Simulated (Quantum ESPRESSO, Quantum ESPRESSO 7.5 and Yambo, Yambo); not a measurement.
## Ti2CO2 (MXene monolayer): bands and cutoff in G0W0 with Yambo

Wanted: a converged G0W0 gap of Ti2CO2 (MXene monolayer), or an estimate of the limit.

Calculated with Quantum ESPRESSO 7.5 and Yambo 5.3.0; PBE and many-body steps on it, plane waves.

## (1) The starting structure

The cell holds 5 atoms: 1 C, 2 Ti and 2 O. Cell: a = 3.029 Å, b = 3.029 Å, c = 18.000 Å, α = 90.0°, β = 90.0°, γ = 120.0°. Vacuum lies along c.

The structure was relaxed with PBE. The runs that relaxed it are not among those shown.

## (2) Empty states on the mesh, 6×6×1 mesh, 210 bands

This step: Quantum ESPRESSO 7.5; DFT, PBE, plane waves, norm-conserving pseudopotentials.

The sums over transitions need many empty states on a uniform mesh; this step solves for them.

pw.in

```
&control
  calculation = 'nscf'
  prefix = 'x'
  outdir = 'o'
  pseudo_dir = 'pseudo'
/
&system
  ibrav = 0
  nat = 5
  ntyp = 3
  ecutwfc = 76.0
  nbnd = 210
  force_symmorphic = .true.
/
&electrons
  conv_thr = 1e-9
  electron_maxstep = 80
  diago_full_acc = .true.
  diago_thr_init = 5e-6
/
ATOMIC_SPECIES
  C 12.011 C.upf
  Ti 47.867 Ti.upf
  O 15.999 O.upf
CELL_PARAMETERS angstrom
  3.0291313401 -0.0000000000 0.0000000000
  -1.5145656700 2.6233046919 0.0000000000
  0.0000000000 0.0000000000 18.0000000000
ATOMIC_POSITIONS crystal
  C 0.0000000000 0.0000000000 0.5000000000
  Ti 0.3333333333 0.6666666667 0.5725987754
  Ti 0.6666666667 0.3333333333 0.4274012246
  O 0.6666666667 0.3333333333 0.6228030389
  O 0.3333333333 0.6666666667 0.3771969611
K_POINTS automatic
  6 6 1 0 0 0
```

The run is started by

```console
> OMP_NUM_THREADS=1 mpirun -n 4 pw.x -nk 4 -in pw.in > pw.out
```

Log:

```text
Program PWSCF v.7.5 starts

     This program is part of the open-source Quantum ESPRESSO suite
     for quantum simulation of materials; please cite
         "P. Giannozzi et al., J. Phys.:Condens. Matter 21 395502 (2009);
         "P. Giannozzi et al., J. Phys.:Condens. Matter 29 465901 (2017);
         "P. Giannozzi et al., J. Chem. Phys. 152 154105 (2020);
     in publications or presentations arising from this work. More details at

     Atomic positions and unit cell read from directory:
     o/x.save/

     Message from routine setup:
[...]
k = 0.0000 0.3849 0.0000 ( 10776 PWs)   bands (ev):

[...]
28.9459  29.3169  30.4296  30.6263  31.0888  31.6905  31.8029  32.1788
     [... 15 further rows ...]
    67.1157  67.4274  67.6699  67.6915  68.1011  68.1150  68.4023  68.4930
    68.7929  69.0088

          k = 0.0000-0.5774 0.0000 ( 10810 PWs)   bands (ev):

     [... further k-points ...]

     highest occupied, lowest unoccupied level (ev):     0.7887    1.1335

     XML data file, pseudopotentials, collected wavefunctions

=------------------------------------------------------------------------------=
   JOB DONE.
=------------------------------------------------------------------------------=
```

Wall time 49 s (4 MPI ranks of Arm Neoverse V1, shared host); peak memory 1 GiB.

Numbers from this step:

| Property | Result |
| --- | --- |
| gap | 0.3448 eV |
| k of the valence top | 0, 0, 0 |
| k of the conduction bottom | 0, -0.5, 0 |
| least direct gap | 0.6500 eV |
| k points computed | 7 |
| lowest point of the top converged band, above the valence top | 64.9001 eV |

On this mesh the gap is 0.345 eV.

The density comes from a self-consistent run that is not shown.

## (3) Conversion and set-up

This step: Yambo 5.3.0; conversion and set-up on PBE, plane waves, norm-conserving pseudopotentials.

The states are converted to the many-body program's format and the q mesh is built.

The run is started by

```console
> (cd o/x.save; p2y > p2y.log; mv SAVE ../..); yambo > setup.log
```

Log:

```text
 Yambo, version 5.3.0

 [02] CORE Variables Setup
 =========================

  [02.01] Unit cells
  ==================

  Cell kind             :  HCP
  Atoms in the cell     :  C  Ti  O
  number of C  atoms    :  1
  number of Ti atoms    :  2
  number of O  atoms    :  2

  List of atomic masses
  Mass of C     :  12.01100
  Mass of Ti    :  47.86700
  Mass of O     :  15.99900

  List of atomic coordinates    : [cc]
  C1       :   0.00000   0.00000  17.00754  order 1
  Ti1       : -0.22322E-09   3.3049       19.477      order 2
[...]
BZ  Q-points                                      :   36

 K/Q-points units:
 rlu = crystal or reduced units; cc = cartesian coordinates; iku = interal k-units

 Q [1]          [rlu]:  0.000000  0.000000  0.000000
 Q [2]          [rlu]:  0.24094E-17  0.16667       0.0000
 Q [3]          [rlu]:  0.48188E-17  0.33333       0.0000
 Q [4]          [rlu]: -0.72281E-17 -0.50000       0.0000
 Q [5]          [rlu]:  0.166667  0.166667  0.000000
 Q [6]          [rlu]:  0.166667  0.333333  0.000000
 Q [7]          [rlu]:  0.333333  0.333333  0.000000

  [03.01] X indexes
  =================

   [03.01.01] Sigma indexes
   ========================

 [06] Game Over & Game summary
```

## (4) 59 bands, 95.2 eV

G0W0 replaces the xc potential by the self-energy, built once from these orbitals. Only a window of levels is corrected, while the sums run over the empty bands that the input names.

This step: G0W0 on PBE, plane waves, norm-conserving pseudopotentials.

gw1.in

```
HF_and_locXC
gw0
dyson
ppa
em1d
rim_cut
rim_w
RandQpts= 3000000
RandGvec= 100 RL
CUTGeo= "slab z"
RandGvecW= 9 RL
EXXRLvcs= 76 Ry
VXCRLvcs= 304 Ry
Chimod= "HARTREE"
% BndsRnXp
 1 | 59 |
%
NGsBlkXp= 7 Ry
% LongDrXp
 1 | 1 | 0 |
%
% GbndRnge
 1 | 59 |
%
DysSolver= "n"
ExtendOut
PPAPntXp= 27.21138 eV
% QPkrange
 1 | 1 | 19 | 22 |
 4 | 4 | 19 | 22 |
%
```

The run is started by

```console
> OMP_NUM_THREADS=1 mpirun -n 4 yambo -F gw1.in -J gw1 -C gw1 > gw1.log
```

Log:

```text
 Yambo, version 5.3.0

 [02] CORE Variables Setup
 =========================

  [... cell, symmetries and grids as in the set-up ...]

  [02.05] Energies & Occupations
  ==============================

  [X] === General ===
  [X] Electronic Temperature                        :  0.000000  0.000000 [eV K]
  [X] Bosonic    Temperature                        :  0.000000  0.000000 [eV K]
  [X] Finite Temperature mode                       : no
  [X] El. density                                   :  0.27965E+24 [cm-3]
  [X] Fermi Level                                   :  0.788701 [eV]

  [X] === Gaps and Widths ===
  [X] Conduction Band Min                           :  0.344791 [eV]
  [X] Valence Band Max                              :  0.000000 [eV]
  [X] Filled Bands                                  :  20
  [X] Empty Bands                                   :   21  210
  [X] Direct Gap                                    :  0.649980 [eV]
  [X] Direct Gap localized at k                     :  1
  [X] Indirect Gap                                  :  0.344791 [eV]
  [X] Indirect Gap between kpts                     :   1   4
  [X] Last valence band width                       :  2.814655 [eV]
  [X] 1st conduction band width                     :  0.804903 [eV]

 [03] Transferred momenta grid and indexing
 ==========================================

 IBZ Q-points                                      :   7
 BZ  Q-points                                      :   36

 K/Q-points units:
 rlu = crystal or reduced units; cc = cartesian coordinates; iku = interal k-units

 Q [1]          [rlu]:  0.000000  0.000000  0.000000
 Q [2]          [rlu]:  0.24094E-17  0.16667       0.0000
 Q [3]          [rlu]:  0.48188E-17  0.33333       0.0000
 Q [4]          [rlu]: -0.72281E-17 -0.50000       0.0000
 Q [5]          [rlu]:  0.166667  0.166667  0.000000
 Q [6]          [rlu]:  0.166667  0.333333  0.000000
 Q [7]          [rlu]:  0.333333  0.333333  0.000000

 [04] Coloumb potential Random Integration (RIM)
 ===============================================

 Performing RIM of v_slab

  [04.01] RIM initialization
  ==========================

  * Diagonal components only detected *

  8 x (sBL volume)        :  0.057107 [a.u.]
  sBZ random points       :  3000000
  Points outside the sBZ  :  24000829
  RL volume               :  0.256983 [a.u.]
  Integrated volume       :  0.256974 [a.u.]

  [04.02] RIM integrals
  =====================

  Gamma point sphere radius             :  0.049601 [a.u.]
  Points outside the sphere             :  2398884
  [Int_sBZ(q=0) 1/q^2]*(Vol_sBZ)^(-1/3) =:  7.639465
                                 should be <:  7.795600

  Summary of Coulomb integrals for non-metallic bands |Q|[au] RIM/Bare

  Q [1] 0.100000E-4 0.979971 * Q [2] 0.211242 1.100309
  Q [5] 0.365883 1.045735 * Q [3] 0.422485 1.035030
  Q [6] 0.558895 1.020295 * Q [4] 0.633727 1.015708
  Q [7] 0.731765 1.011777
  Non-periodic chartesian directions : none
  Optical renormalization            :  34.01507 [au]
  Polarizability dimension           : length

 [05] Coloumb potential CutOffslab
 =================================

 Cut directionsZ
 Slab Cutoff:Z
 Symmetry test passed : yes

 [WARNING] [Xp] User bands 1-59 break level degeneracy

 [06] Dipoles
 ============

  [06.01] Setup: observables and procedures
  =========================================

  [WARNING] [x,Vnl] slows the Dipoles computation. To neglect it rename the ns.kb_pp file

 [07] Dynamic Dielectric Matrix (PPA)
 ====================================

 [WR./gw1//ndb.pp]---------------------------------------------------------------
  Brillouin Zone Q/K grids (IBZ/BZ)                :    7   36    7   36
  RL vectors                                       :  13559 [WF]
  Coulomb cutoff potential                         : slab z
  Electronic Temperature                           :  0.000000 [K]
  Bosonic    Temperature                           :  0.000000 [K]
[...]
RL vectors in the sum                            :  13559
  [r,Vnl] included                                 : yes
  Field direction                                  :  0.707107E-5  0.707107E-5   0.00000
  BZ energy Double Grid                            : no
  BZ energy DbGd points                            : 0
  BZ Q point size factor                           : -1.000000
  X Optical Averaged directions                    : none

 [08] Local Exchange-Correlation + Non-Local Fock
 ================================================

 [VXC] Plane waves :   86337
 [EXS] Plane waves :  10745

 QP @ state[ 1 ] K range:  1  1
 QP @ state[ 1 ] b range:  19  22
 QP @ state[ 2 ] K range:   4   4
 QP @ state[ 2 ] b range:  19  22

 [xc] Functional : Perdew, Burke & Ernzerhof(X)+Perdew, Burke & Ernzerhof(C)
 [xc] LIBXC used to calculate xc functional
  PP Number of Atomic Species                      :  3
  NLCC RL compoments                               :   86337
  PP Number of Atomic Species                      :  3
  NLCC RL compoments                               :   86337

 [xc] E_xc :  -23.30738 [Ha]
      E_xc :  -46.61476 [Ry]

  Local XC kind (lXC) : Perdew, Burke & Ernzerhof(X)+Perdew, Burke & Ernzerhof(C)
  Non-Local XC kind (nlXC) : Hartree-Fock

  Corrections @ K [1] :  [eV]
 <19|nlXC|19> = -18.55552 -0.98480E-18 <19|lXC|19> = -17.48486 -0.94408E-16
 <20|nlXC|20> = -18.55552 -0.88998E-17 <20|lXC|20> = -17.48486  0.37763E-15
 <21|nlXC|21> = -12.65436  0.10735E-17 <21|lXC|21> = -19.72584  0.75527E-15
 <22|nlXC|22> = -12.65439  0.48751E-17 <22|lXC|22> = -19.72584  0.37763E-15

  Corrections @ K [4] :  [eV]
 <19|nlXC|19> = -19.73204 -0.40741E-17 <19|lXC|19> = -16.90707 -0.84083E-16
 <20|nlXC|20> = -18.51106  0.25058E-17 <20|lXC|20> = -16.60087  0.14161E-15
 <21|nlXC|21> = -13.13932 -0.12436E-17 <21|lXC|21> = -18.76925 -0.18882E-15
 <22|nlXC|22> = -12.21164  0.76559E-18 <22|lXC|22> = -20.23535  0.000000

 [09] Dyson equation: Newton solver
 ==================================

  [09.01] RIM-W interpolation
  ===========================

  [WARNING] RIM-W works only for 2D semiconductors with slab cutoff
  Found compatible q grid: 2D
  q_min[ 1 ]:  0.16667      0.38375E-11   0.0000     [rlu]
   0.166667  0.083333  0.000000 [iku]
  q_min[ 2 ]:  0.73362E-11  0.16667       0.0000     [rlu]
   0.73362E-11  0.16667       0.0000     [iku]
  G-vectors :   9
  G-vectors loaded:   65
  Number of interpolated frequencies:  2

  Evaluating coefficients q = 0
  Evaluating coefficients q = 0

  [09.02] RIM-W integrals
  =======================

  8 x (sBL volume)        :  0.057107 [a.u.]
  sBZ random points       :  3000000
  Points outside the sBZ  :  24000829
  RL volume               :  0.256983 [a.u.]
  Integrated volume       :  0.256974 [a.u.]

  [09.03] RIM integrals
  =====================

  Comparison between head Wc = W - v averages: < Wc > [au] RIM-W/RIM

   < -Wc [Q = 1] > 0.568313E-1 0.246774E-3 * < -Wc [Q = 2] > 0.004517 0.004288
   < -Wc [Q = 3] > 0.733054E-3 0.717110E-3 * < -Wc [Q = 4] > 0.243931E-3 0.241451E-3
   < -Wc [Q = 5] > 0.001077 0.001047 * < -Wc [Q = 6] > 0.345235E-3 0.341224E-3
   < -Wc [Q = 7] > 0.160840E-3 0.159658E-3

  Comparison between head Wc = W - v averages: < Wc > [au] RIM-W/RIM

   < -Wc [G = 1,G`=0] > 0.568313E-1 0.246774E-3 * < -Wc [G = 2,G`=0] >-0.003508 0.000000
   < -Wc [G = 3,G`=0] >-0.003508 0.000000 * < -Wc [G = 4,G`=0] > 0.135926E-3  0.00000
   < -Wc [G = 5,G`=0] > 0.135905E-3  0.00000 * < -Wc [G = 6,G`=0] > 0.161639E-3  0.00000
   < -Wc [G = 7,G`=0] > 0.161649E-3  0.00000 * < -Wc [G = 8,G`=0] >-0.563224E-4  0.00000
   < -Wc [G = 9,G`=0] >-0.563198E-4  0.00000

 [10] G0W0 (W PPA)
 =================

 [  GW  ] Bands range     :    1   59
 [GW/PPA] G damping       :  0.100000 [eV]

 QP @ state[ 1 ] K range:  1  1
 QP @ state[ 1 ] b range:  19  22
 QP @ state[ 2 ] K range:   4   4
 QP @ state[ 2 ] b range:  19  22

  Sc/G bands                                       :    1   59
  Sc/G damping                                     :  0.100000 ev
  Sc bands terminator                              : no
  Sx RL components                                 :  10745

  QP @ state[ 1 ] K range                          :  1  1
  QP @ state[ 1 ] b range                          :  19  22
  QP @ state[ 2 ] K range                          :   4   4
  QP @ state[ 2 ] b range                          :  19  22
  GF energies kind                                 : Perdew, Burke & Ernzerhof(X)+Perdew, Burke & Ernzerhof(C)
  GF WF`s kind                                     : Perdew, Burke & Ernzerhof(X)+Perdew, Burke & Ernzerhof(C)
  Xs energies kind                                 : Perdew, Burke & Ernzerhof(X)+Perdew, Burke & Ernzerhof(C)
  Xs WF`s kind                                     : Perdew, Burke & Ernzerhof(X)+Perdew, Burke & Ernzerhof(C)

 [14] Game Over & Game summary
```

This step gave:

```yaml
g0w0_gap_on_the_points_computed: 0.8753 eV
starting_gap_on_the_mesh: 0.3448 eV
k_of_the_valence_top: 0, 0, 0
k_of_the_conduction_bottom: 0, -0.5, 0
least_direct_g0w0_gap_on_the_computed_points: 1.360 eV
z_at_the_valence_top: 0.6556
z_at_the_conduction_bottom: 0.6389
```

The gap on the mesh goes from 0.34 eV to 0.88 eV, a correction of +0.53 eV.

(Part 1 of 2 ends here.)

[Paths, hosts, dates, memory and timing lines, banners, echoed tables and standing remarks are left out of the program output.]

[Logs are printed without paths, hosts, clocks, repeated set-up lines and the standing remarks that a program may print on its own settings, such as how far it seeks lower states.]

[Runs of the session that timed out or met a known fault of the program may be left out.]

[Hosts, paths, dates, database ids (printed as entryN), source tags and the programs' standing remarks are cut or masked in the printed files.]
